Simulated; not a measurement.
# AlPt3N (built on the sites of a database entry of InNi3N), mode at Γ of 139.7i cm⁻¹, pattern of space group no. 38: energy from the parent against largest atomic shift, fitted and tested on a withheld row

System: AlPt3N (built on the sites of a database entry of InNi3N), mode at Γ of 139.7i cm⁻¹, pattern of space group no. 38, 1 Al, 3 Pt and 1 N in the cell. Cell as run: a = 4.209, b = 4.209, c = 4.209 Å, angles 90.0, 90.0, 90.0°, 5 atoms. From the study “AlPt3N (built on the sites of a database entry of InNi3N): a soft mode frozen in”.

Method: DFT RPBE, scalar-relativistic, plane waves, PAW. Settings shared by all rows: cutoff 420 eV, Methfessel-Paxton occupations, smearing width 0.2 eV. Each path keeps the symmetry of its pattern, so a lower phase may lie along a pattern not tried. Spin-orbit coupling is left out, which can matter for the heavy elements here. The starting cell was built on a prototype and not taken from a measurement, so the phase need not exist.

Computed values, one withheld:

```csv
largest atomic shift (Å),energy from the parent (meV/atom)
0,0.00
0.04,-0.60
0.08,-2.18
0.14,?
0.22,-4.75
0.32,7.72
```

Choose a law, fit it, and give the withheld energy from the parent (largest atomic shift = 0.14 Å).

**Law.** Measured from the parent, where it is zero, the energy is expanded in even powers of the amplitude, as for a mode whose two signs are alike. In symbols, E = c2 u² + c4 u⁴ + c6 u⁶, with energy from the parent in meV/atom.

**Fit.** Least squares on 4 rows gives c2 = -385.891, c4 = 7236.42 and c6 = -26676.9.

```csv
largest atomic shift (Å),computed,fit,computed − fit
0.04,-0.60,-0.599,-0.001
0.08,-2.18,-2.180,0.000
0.22,-4.75,-4.750,0.000
0.32,7.72,7.720,0.000
```

The quadratic term is negative, so the parent is unstable along this mode; the fit's minimum lies at u = 0.18 Å, 5.81 meV/atom down.

**Prediction.** At largest atomic shift = 0.14 Å the law predicts -4.984 meV/atom. The computed value is -4.92 meV/atom, 0.064 above the prediction (1.3 % of it). The row lies between fitted rows, so this is an interpolation.

Wall times in the study that this comes from, which may hold more runs than are used here (RPBE, AlPt3N, 5 atoms, cutoff 420 eV), all on 8 threads of Arm Neoverse V2, shared host:

| run | k-mesh | q-mesh | runs | wall time |
| --- | --- | --- | --- | --- |
| SCF | 6×6×6 | – | 1 | 0.58 s |
| cell relaxation | 6×6×6 | – | 1 | 3.2 s |
| cell relaxation | 8×8×8 | – | 4 | 2.8 to 69 s each |
| DFPT phonons | 8×8×8 | – | 1 | 21 s |
| DFPT phonons | 8×8×8 | 4×4×4 | 1 | 8.5 min |
| SCF | 8×8×8 | – | 19 | 0.74 to 2.8 s each |
| cell relaxation | 10×10×8 | – | 1 | 17 s |
| DFPT phonons | 10×10×8 | – | 1 | 67 s |
| cell relaxation | 9×9×9 | – | 1 | 17 s |
| DFPT phonons | 9×9×9 | – | 1 | 94 s |

[Logs are printed without paths, hosts, clocks, repeated set-up lines and the standing remarks that a program may print on its own settings, such as how far it seeks lower states.]

[Hosts, paths, dates, database ids (printed as entryN), source tags and the programs' standing remarks are cut or masked in the printed files.]
